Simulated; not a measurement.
## GeF2 (model cell, started as fluorite), mode at q = (0, 0.25, 0.25) of 130.4i cm⁻¹, pattern of space group no. 63: energy from the parent against largest atomic shift, fitted and tested on a withheld row

System: GeF2 (model cell, started as fluorite), mode at q = (0, 0.25, 0.25) of 130.4i cm⁻¹, pattern of space group no. 63, 4 Ge and 8 F in the cell. Cell as run: a = 3.856, b = 3.856, c = 10.907 Å, angles 90.0, 90.0, 90.0°, 12 atoms. From the study “What GeF2 (model cell, started as fluorite) distorts into”.

Method: DFT PBEsol, scalar-relativistic, plane waves, PAW. Settings shared by all rows: cutoff 420 eV. Each path keeps the symmetry of its pattern, so a lower phase may lie along a pattern not tried. The starting cell was built on a prototype and not taken from a measurement, so the phase need not exist.

Results; the value marked ? is withheld:

```tsv
largest atomic shift (Å)	energy from the parent (meV/atom)
0	0.00
0.04	-1.04
0.08	-3.82
0.14	?
0.22	-7.75
0.32	30.92
```

**Question.** What energy from the parent should the row at largest atomic shift = 0.14 Å hold? Fit a suitable law to the other rows.

**Law.** Measured from the parent, where it is zero, the energy is expanded in even powers of the amplitude, as for a mode whose two signs are alike. In symbols, E = c2 u² + c4 u⁴ + c6 u⁶, with energy from the parent in meV/atom.

**Fit.** Least squares on 4 rows gives c2 = -669.279, c4 = 11447.4 and c6 = -19167.5.

```tsv
largest atomic shift (Å)	computed	fit	computed − fit
0.04	-1.04	-1.042	0.002
0.08	-3.82	-3.820	0.000
0.22	-7.75	-7.750	0.000
0.32	30.92	30.920	0.000
```

The quadratic term is negative, so the parent is unstable along this mode; the fit's minimum lies at u = 0.178 Å, 10.3 meV/atom down.

**Prediction.** At largest atomic shift = 0.14 Å the law predicts -8.865 meV/atom. The computed value is -8.84 meV/atom, 0.025 above the prediction (0.3 % of it). The row lies between fitted rows, so this is an interpolation.

Measured cost of this study's runs, whether or not they are used above (PBEsol, GeF2, cutoff 420 eV), all on 4 threads of Arm Neoverse V1, shared host:

| run | atoms | k-mesh | q-mesh | runs | wall time |
| --- | --- | --- | --- | --- | --- |
| SCF | 3 | 6×6×6 | – | 1 | 0.44 s |
| cell relaxation | 3 | 6×6×6 | – | 3 | 1.2 to 2.6 s each |
| cell relaxation | 3 | 8×8×8 | – | 1 | 1.5 s |
| DFPT phonons and Raman tensors | 3 | 8×8×8 | – | 1 | 96 s |
| DFPT phonons | 3 | 8×8×8 | 4×4×4 | 1 | 1.8 min |
| SCF | 12 | 6×4×4 | – | 9 | 6.7 to 9.6 s each |
| cell relaxation | 12 | 6×4×4 | – | 1 | 4 min |
| SCF | 12 | 6×6×2 | – | 7 | 3.5 to 20 s each |

[Logs are printed without paths, hosts, clocks, repeated set-up lines and the standing remarks that a program may print on its own settings, such as how far it seeks lower states.]

[Hosts, paths, dates, database ids (printed as entryN), source tags and the programs' standing remarks are cut or masked in the printed files.]
